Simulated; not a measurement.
Entries from a set of simulations; values are calculated unless marked as measured.

```
! title: Y2ScSi6 (Y on 67 % of the Sc sites, one arrangement): spectral function in the small cell's zone
! method: DFT, PBE, plane-wave PAW, default files, scalar-relativistic
! program: unnamed code
! settings of one run: cutoff 420 eV, 6×6×6 k-mesh, Fermi-Dirac occupations, smearing width 0.05 eV, photon energies (21.2, 100, 900, 1486.7, 5950) eV, gaussian fwhm 0.3 eV, lorentzian fwhm at zero 0.2 eV, lorentzian slope 0.08 eV per eV, sample temperature 300 K, light linear, analyser angle 30 deg from the beam (unpolarised) or the polarisation (linear), emission gaussian fwhm 0.8 eV, DOS method Gaussian, spectral half width 0.08 eV, supercell matrix ([2, 1, 0], [1, -1, -1], [-1, 1, -1]), paw
! cost: 4 runs, 2.8 min in all on 4 threads of Arm Neoverse V1, shared host (the runs of this entry)
! notes: The structure was built from a prototype and need not be the compound’s stable phase. The program’s warnings: gradients without spin orbit. At 1486.7 eV the valence spectrum has its highest listed peaks within 13 eV at 0.3 eV (mixed, Si 3s leading), 1.6 eV (Y 4d), 3.5 eV (mixed, Y 4d leading), 8.7 eV (Si 3s) and 10.9 eV (Si 3s), and the deeper Y 4p line at 22.6 eV is higher still (without the spin–orbit splitting that a measurement shows).
! least gap of the main run, on its meshes and path: under 0.05 eV or none
! weight of the stored levels near the edges (6 eV each way at most) held by levels of under half a state: 20 %, in 12.2 levels a point
! strongest listed peak within 13 eV of the zero, at 1486.7 eV: 10.9 eV binding, mostly Si 3s
! strongest listed peak within 13 eV of the zero, at 21.2 eV: 1.6 eV binding, mostly Y 4d
! Sc 3d centre of the filled part: -2.81 eV (2.1 states an atom)
CELL_PARAMETERS angstrom
5.66812 3.27249 0.00000
5.66812 -3.27249 -4.03875
-5.66812 3.27249 -4.03875
ATOMIC_POSITIONS crystal
Y 0.99852 0.50148 0.49852
Sc 0.00093 0.99907 0.00093
Y 0.33333 0.16667 0.83333
Y 0.33333 0.66667 0.33333
Sc 0.66573 0.33427 0.66573
Y 0.66814 0.83186 0.16814
Si 0.33322 0.25167 0.25221
Si 0.33322 0.74779 0.74833
Si 0.66744 0.92825 0.59492
Si 0.66744 0.40508 0.07175
Si 0.99935 0.08166 0.41446
Si 0.99935 0.58554 0.91834
Si 0.33345 0.08166 0.41446
Si 0.33345 0.58554 0.91834
Si 0.66732 0.74779 0.74833
Si 0.66732 0.25167 0.25221
Si 0.99923 0.92825 0.59492
Si 0.99923 0.40508 0.07175
```

[Logs are printed without paths, hosts, clocks, repeated set-up lines and the standing remarks that a program may print on its own settings, such as how far it seeks lower states.]

[Hosts, paths, dates, database ids (printed as entryN), source tags and the programs' standing remarks are cut or masked in the printed files.]

[Maps of the electrostatic potential energy from the program leave out the sawtooth potential of an applied field or a dipole correction, so their vacuum need not be flat; work functions include it.]
